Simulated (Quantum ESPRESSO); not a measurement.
# 1T-CdI2, layer by layer, part 2 of 7

Wanted: polarisability and band edges of 1T-CdI2, layer by layer.

Quantum ESPRESSO 7.5; plane-wave DFT, PBE, GBRV ultrasoft pseudopotentials.

So far. Step 2 (Variable-cell relaxation, 1 layer):  The last row is no step: it is a fresh SCF in the final cell with a new plane-wave basis, +7 meV from the row before, a sign that the cell is biased by the basis (Pulay stress).

### 3. Self-consistent run, 1 layer: no field

The zero-field run is the reference. tefield and dipfield are on already, so that all runs share k-points and boundary.

Level of this step: plane-wave DFT, PBE, GBRV ultrasoft pseudopotentials (Quantum ESPRESSO 7.5).

Input file n1.f0.in:

```
&control
  prefix = 'n1.f0'
  outdir = './out'
  pseudo_dir = './pseudo'
  calculation = 'scf'
  tprnfor = .true.
  tefield = .true.
  dipfield = .true.
/
&system
  ibrav = 0
  nat = 3
  ntyp = 2
  ecutwfc = 40
  ecutrho = 200
  occupations = 'smearing'
  smearing = 'fd'
  degauss = 0.004
  edir = 3
  emaxpos = 0.97
  eopreg = 0.04
  eamp = 0.0
  nbnd = 17
/
&electrons
  conv_thr = 1e-09
  mixing_beta = 0.4
  electron_maxstep = 120
  mixing_mode = 'plain'
/
ATOMIC_SPECIES
  I   126.9045  i_pbe_v1.uspp.F.UPF
  Cd  112.4140  cd_pbe_v1.uspp.F.UPF
CELL_PARAMETERS angstrom
  4.23168860400000 0.00000000000000 0.00000000000000
  -2.11584430200000 3.66474983200000 0.00000000000000
  0.00000000000000 0.00000000000000 19.42293265800000
ATOMIC_POSITIONS crystal
  I   0.666666666700 0.333333333300 0.410103515800
  Cd  0.000000000000 0.000000000000 0.500000000000
  I   0.333333333300 0.666666666700 0.589896484200
K_POINTS automatic
  6 6 1 0 0 0
```

The run is started by

```bash
> OMP_NUM_THREADS=1 mpirun -n 4 pw.x -nk 2 -in n1.f0.in > n1.f0.out
```

Output:

```text
[banner, memory and clock lines left out]
Program PWSCF v.7.5 starts
[citation notice left out]

[...]
bravais-lattice index     =            0
     lattice parameter (alat)  =       7.9967  a.u.
     unit-cell volume          =    2032.6820 (a.u.)^3
     number of atoms/cell      =            3
     number of atomic types    =            2
     number of electrons       =        26.00
     number of Kohn-Sham states=           17
     kinetic-energy cutoff     =      40.0000  Ry
     charge density cutoff     =     200.0000  Ry
     scf convergence threshold =      1.0E-09
     mixing beta               =       0.4000
     number of iterations used =            8  plain     mixing
     Exchange-correlation= SLA  PW   PBE  PBE
                           (   1   4   3   4   0   0   0)

[...]
PseudoPot. # 1 for I  read from file:
     ./pseudo/i_pbe_v1.uspp.F.UPF
     Pseudo is Ultrasoft + core correction, Zval =  7.0
     Generated by new atomic code, or converted to UPF format
     Using radial grid of  893 points,  6 beta functions with:
                l(1) =   0
                l(2) =   0
                l(3) =   1
                l(4) =   1
                l(5) =   2
                l(6) =   2
     Q(r) pseudized with  8 coefficients,  rinner =    1.500   1.500   1.500
                                                       1.500   1.500

     PseudoPot. # 2 for Cd read from file:
     ./pseudo/cd_pbe_v1.uspp.F.UPF
     Pseudo is Ultrasoft + core correction, Zval = 12.0
     Generated by new atomic code, or converted to UPF format
     Using radial grid of  889 points,  6 beta functions with:
                l(1) =   0
                l(2) =   0
                l(3) =   1
                l(4) =   1
                l(5) =   2
                l(6) =   2
     Q(r) pseudized with  6 coefficients,  rinner =    1.000   1.000   1.000
                                                       1.000   1.000

     atomic species   valence    mass     pseudopotential
     I                 7.00   126.90450     I ( 1.00)
     Cd               12.00   112.41400     Cd( 1.00)

     No symmetry found

[...]
number of k points=    20  Fermi-Dirac smearing, width (Ry)=  0.0040
[...]
Dense  grid:    96855 G-vectors     FFT dimensions: (  36,  36, 180)

     Smooth grid:    69345 G-vectors     FFT dimensions: (  36,  36, 150)

     Check: negative core charge=   -0.000002

     Initial potential from superposition of free atoms

     starting charge      25.4997, renormalised to      26.0000

     negative rho (up, down):  2.209E-02 0.000E+00

     Adding external electric field

     Computed dipole along edir(3) :
        Dipole                0.0000 Ry au,          0.0000 Debye
        Dipole field          0.0000 Ry au,

        Potential amp.       -0.0000 Ry
        Total length         35.2359 bohr

     Starting wfcs are   17 randomized atomic wfcs

     per-process dynamical memory:    46.1 Mb

     Self-consistent Calculation

     iteration #  1     ecut=    40.00 Ry     beta= 0.40
     Davidson diagonalization with overlap
     ethr =  1.00E-02,  avg # of iterations =  4.0

     Threshold (ethr) on eigenvalues was too large:
     Diagonalizing with lowered threshold

     Davidson diagonalization with overlap
     ethr =  8.31E-05,  avg # of iterations =  4.9

     negative rho (up, down):  2.179E-02 0.000E+00

     Adding external electric field

     Computed dipole along edir(3) :
        Dipole                0.0000 Ry au,          0.0000 Debye
        Dipole field          0.0000 Ry au,

        Potential amp.       -0.0000 Ry
        Total length         35.2359 bohr

     total energy              =    -246.14944608 Ry
     estimated scf accuracy    <       0.02771619 Ry

     iteration #  2     ecut=    40.00 Ry     beta= 0.40
[...]
negative rho (up, down):  2.180E-02 0.000E+00

[...]
Dipole               -0.0000 Ry au,         -0.0001 Debye
[...]
total energy              =    -246.15305952 Ry
     estimated scf accuracy    <       0.00366765 Ry

     iteration #  3     ecut=    40.00 Ry     beta= 0.40
[...]
negative rho (up, down):  2.192E-02 0.000E+00

[...]
Dipole                0.0001 Ry au,          0.0003 Debye
[...]
total energy              =    -246.15332627 Ry
     estimated scf accuracy    <       0.00090130 Ry

     iteration #  4     ecut=    40.00 Ry     beta= 0.40
[...]
negative rho (up, down):  2.190E-02 0.000E+00

[...]
Dipole                0.0000 Ry au,          0.0000 Debye
[...]
total energy              =    -246.15341957 Ry
     estimated scf accuracy    <       0.00004148 Ry

     iteration #  5     ecut=    40.00 Ry     beta= 0.40
[...]
negative rho (up, down):  2.191E-02 0.000E+00

[...]
Dipole                0.0003 Ry au,          0.0007 Debye
[...]
total energy              =    -246.15343593 Ry
     estimated scf accuracy    <       0.00001446 Ry

     iteration #  6     ecut=    40.00 Ry     beta= 0.40
[...]
negative rho (up, down):  2.191E-02 0.000E+00

[...]
Dipole               -0.0003 Ry au,         -0.0008 Debye
[...]
total energy              =    -246.15344028 Ry
     estimated scf accuracy    <       0.00001126 Ry

[...]
iteration #  9     ecut=    40.00 Ry     beta= 0.40
[...]
negative rho (up, down):  2.191E-02 0.000E+00

[...]
Dipole               -0.0000 Ry au,         -0.0000 Debye
[...]
total energy              =    -246.15344226 Ry
     estimated scf accuracy    <       0.00000007 Ry

     iteration # 10     ecut=    40.00 Ry     beta= 0.40
[...]
negative rho (up, down):  2.191E-02 0.000E+00

[...]
Dipole                0.0000 Ry au,          0.0000 Debye
[...]
total energy              =    -246.15344227 Ry
     estimated scf accuracy    <          3.5E-09 Ry

     iteration # 11     ecut=    40.00 Ry     beta= 0.40
[...]
negative rho (up, down):  2.191E-02 0.000E+00

[...]
Dipole                0.0000 Ry au,          0.0000 Debye
[...]
total energy              =    -246.15344227 Ry
     estimated scf accuracy    <          1.3E-09 Ry

     iteration # 12     ecut=    40.00 Ry     beta= 0.40
[...]
negative rho (up, down):  2.191E-02 0.000E+00

[...]
Dipole               -0.0000 Ry au,         -0.0000 Debye
[...]
End of self-consistent calculation

          k = 0.0000 0.0000 0.0000 (  8593 PWs)   bands (ev):

   -14.5526 -14.0793 -10.1176 -10.1176 -10.0048  -9.9292  -9.9292  -5.9500
    -3.5378  -2.8758  -2.8758  -2.5861  -2.5861   0.2694   1.9523   3.7576
     3.7578

          k = 0.0000 0.1925 0.0000 (  8642 PWs)   bands (ev):

   -14.4266 -14.0409 -10.0991 -10.0674  -9.9784  -9.9346  -9.9246  -5.9233
    -3.8367  -3.4278  -3.2858  -3.1974  -2.6178   0.7518   2.5430   3.1423
     3.3670

[...]
the Fermi energy is    -1.3471 ev

!    total energy              =    -246.15344227 Ry
     estimated scf accuracy    <          2.6E-12 Ry
     smearing contrib. (-TS)   =      -0.00000000 Ry
     internal energy E=F+TS    =    -246.15344227 Ry

     The total energy is F=E-TS. E is the sum of the following terms:
     one-electron contribution =    -562.88066542 Ry
     hartree contribution      =     291.70151321 Ry
     xc contribution           =    -136.20956894 Ry
     ewald contribution        =     161.23527888 Ry
     electric field correction =       0.00000000 Ry

     convergence has been achieved in  12 iterations

     negative rho (up, down):  2.191E-02 0.000E+00

     Forces acting on atoms (cartesian axes, Ry/au):

     atom    1 type  1   force =     0.00000047   -0.00000019   -0.00351574
     atom    2 type  2   force =    -0.00000088    0.00000042   -0.00000067
     atom    3 type  1   force =     0.00000041   -0.00000023    0.00351641

     Total force =     0.004972     Total SCF correction =     0.000004

[...]
```

It took 18 s on 4 MPI ranks of AMD EPYC 9R14 (Zen 4), shared host; peak memory 0.63 GiB.

Read from the output:

* free energy: -3349.0882 eV
* Fermi energy: -1.347 eV
* dipole along the normal: 0 e·Å
* valence top, on the run's zero: -2.586 eV
* conduction bottom, on the run's zero: -0.1802 eV
* gap by band count: 2.406 eV

The run needed 12 iterations to bring the estimated error under 1e-09 Ry; the largest force on any atom, held or free, is 0.09 eV/Å.

### 4. Electrostatic potential, 1 layer

The vacuum level is read from the electrostatic potential (plot_num = 11), averaged over planes.

Input file n1.f0.pot.in:

```
&inputpp
  prefix = 'n1.f0'
  outdir = './out'
  filplot = 'n1.f0.pot.dat'
  plot_num = 11
/
```

The run is started by

```bash
> OMP_NUM_THREADS=1 mpirun -n 4 pp.x -in n1.f0.pot.in > n1.f0.pot.out
```

Output:

```text
[banner, memory and clock lines left out]
Program POST-PROC v.7.5 starts

          URL

     ./out/n1.f0.save/

     IMPORTANT: XC functional enforced from input :
     Exchange-correlation= PBE
                           (   1   4   3   4   0   0   0)
     Any further DFT definition will be discarded
     Please, verify this is what you really want

     Check: negative core charge=   -0.000002

     negative rho (up, down):  2.191E-02 0.000E+00

     Adding external electric field

     Computed dipole along edir(3) :
        Dipole               -0.0000 Ry au,         -0.0000 Debye
        Dipole field         -0.0000 Ry au,

        Potential amp.        0.0000 Ry
        Total length         35.2359 bohr

     Calling punch_plot, plot_num =  11

     Adding external electric field

     Computed dipole along edir(3) :
        Dipole               -0.0000 Ry au,         -0.0000 Debye
        Dipole field         -0.0000 Ry au,

        Potential amp.        0.0000 Ry
        Total length         35.2359 bohr

     Writing data to file  n1.f0.pot.dat
     Message from routine chdens:
     namelist plot not found or invalid, exiting
```

It took 1.6 s on 4 MPI ranks; peak memory 0.12 GiB.

Numbers from this step:

- slope of the potential above: 5.59e-5 eV/Å
- upper vacuum line continued to the top atoms, over the valence top: 6.250 eV
- slope of the potential below: -3.79e-5 eV/Å
- lower vacuum line continued to the bottom atoms, over the valence top: 6.250 eV
- vacuum level at the upper face over the valence top of the mesh: 6.250 eV
- vacuum level at the lower face over the valence top of the mesh: 6.250 eV

Electrostatic potential energy of an electron, with the sawtooth; zero at the highest filled level of the SCF mesh. Table of potential energy, planar mean by z:

| z (Å) | potential energy, planar mean (eV) |
| --- | --- |
| 0 | 6.25 |
| 1 | 6.25 |
| 2 | 6.25 |
| 3 | 6.25 |
| 4 | 6.25 |
| 5 | 6.24 |
| 6 | 6.09 |
| 7 | 3.20 |
| 8 | -10.1 |
| 9 | -1.29 |
| 10 | -3.33 |
| 11 | -6.21 |
| 12 | -3.56 |
| 13 | 5.70 |
| 14 | 6.22 |
| 15 | 6.25 |
| 16 | 6.25 |
| 17 | 6.25 |
| 18 | 6.25 |
| 19 | 6.25 |

### 5. Self-consistent run, 1 layer: field 0.1 V/Å

eamp is the field in Hartree atomic units (1 a.u. = 51.42 V/Å). With dipfield on, it is the field in the vacuum beside an isolated sheet. The run starts from the density of the one before.

n1.f1.in, as its differences from the input of step 3:

```diff
@@ -1,3 +1,3 @@
 &control
-  prefix = 'n1.f0'
+  prefix = 'n1.f1'
   outdir = './out'
@@ -21,3 +21,3 @@
   eopreg = 0.04
-  eamp = 0.0
+  eamp = 0.00194469
   nbnd = 17
@@ -29,2 +29,3 @@
   mixing_mode = 'plain'
+  startingpot = 'file'
 /
```

The run is started by

```bash
> cp -r out/n1.f0.save out/n1.f1.save
> OMP_NUM_THREADS=1 mpirun -n 4 pw.x -nk 2 -in n1.f1.in > n1.f1.out
```

Output:

```text
[banner, memory and clock lines left out]
Program PWSCF v.7.5 starts
[...]
number of electrons       =        26.00
     number of Kohn-Sham states=           17
     kinetic-energy cutoff     =      40.0000  Ry
     charge density cutoff     =     200.0000  Ry
[...]
number of k points=    20  Fermi-Dirac smearing, width (Ry)=  0.0040
[...]
Dense  grid:    96855 G-vectors     FFT dimensions: (  36,  36, 180)
[...]
The initial density is read from file :
[...]
negative rho (up, down):  2.191E-02 0.000E+00
[...]
Starting wfcs are   17 randomized atomic wfcs
[...]
negative rho (up, down):  2.190E-02 0.000E+00
[...]
estimated scf accuracy    <       0.00477808 Ry
[...]
negative rho (up, down):  2.190E-02 0.000E+00
[...]
estimated scf accuracy    <       0.00960717 Ry
[...]
negative rho (up, down):  2.189E-02 0.000E+00
[...]
estimated scf accuracy    <       0.00000358 Ry
[...]
negative rho (up, down):  2.190E-02 0.000E+00
[...]
estimated scf accuracy    <       0.00000117 Ry
[...]
negative rho (up, down):  2.190E-02 0.000E+00
[...]
estimated scf accuracy    <       0.00000009 Ry
[...]
negative rho (up, down):  2.191E-02 0.000E+00
[...]
estimated scf accuracy    <       0.00000001 Ry
[...]
negative rho (up, down):  2.191E-02 0.000E+00
[...]
estimated scf accuracy    <          2.5E-09 Ry
[...]
negative rho (up, down):  2.191E-02 0.000E+00
[...]
Computed dipole along edir(3) :
        Dipole                0.0889 Ry au,          0.2260 Debye
        Dipole field          0.0005 Ry au,
        E field amplitude [Ha a.u.]:  1.9447E-03
        Potential amp.        0.0983 Ry
        Total length         35.2359 bohr
[...]
the Fermi energy is    -1.3364 ev
!    total energy              =    -246.15361512 Ry
     estimated scf accuracy    <          1.1E-10 Ry
     smearing contrib. (-TS)   =      -0.00000000 Ry
     internal energy E=F+TS    =    -246.15361512 Ry
[...]
one-electron contribution =    -562.87973344 Ry
     hartree contribution      =     291.70065500 Ry
     xc contribution           =    -136.20951864 Ry
     ewald contribution        =     161.23527888 Ry
     electric field correction =      -0.00029693 Ry
     convergence has been achieved in   8 iterations
     negative rho (up, down):  2.191E-02 0.000E+00
[...]
Total force =     0.005312     Total SCF correction =     0.000032
[...]
```

It took 14 s on 4 MPI ranks; peak memory 0.38 GiB; 55 s of CPU time.

Read from the output:

```
free energy                          : -3349.0905 eV
Fermi energy                         : -1.336 eV
dipole along the normal              : 0.04705 e·Å
valence top, on the run's zero       : -2.571 eV
conduction bottom, on the run's zero : -0.1668 eV
gap by band count                    : 2.404 eV
```

(Continued in part 3 of 7.)

[Logs are printed without paths, hosts, clocks, repeated set-up lines and the standing remarks that a program may print on its own settings, such as how far it seeks lower states.]

[Hosts, paths, dates, database ids (printed as entryN), source tags and the programs' standing remarks are cut or masked in the printed files.]

[Maps of the electrostatic potential energy from the unnamed code leave out the sawtooth potential of an applied field or a dipole correction, so their vacuum need not be flat; planar profiles and work functions include it.]
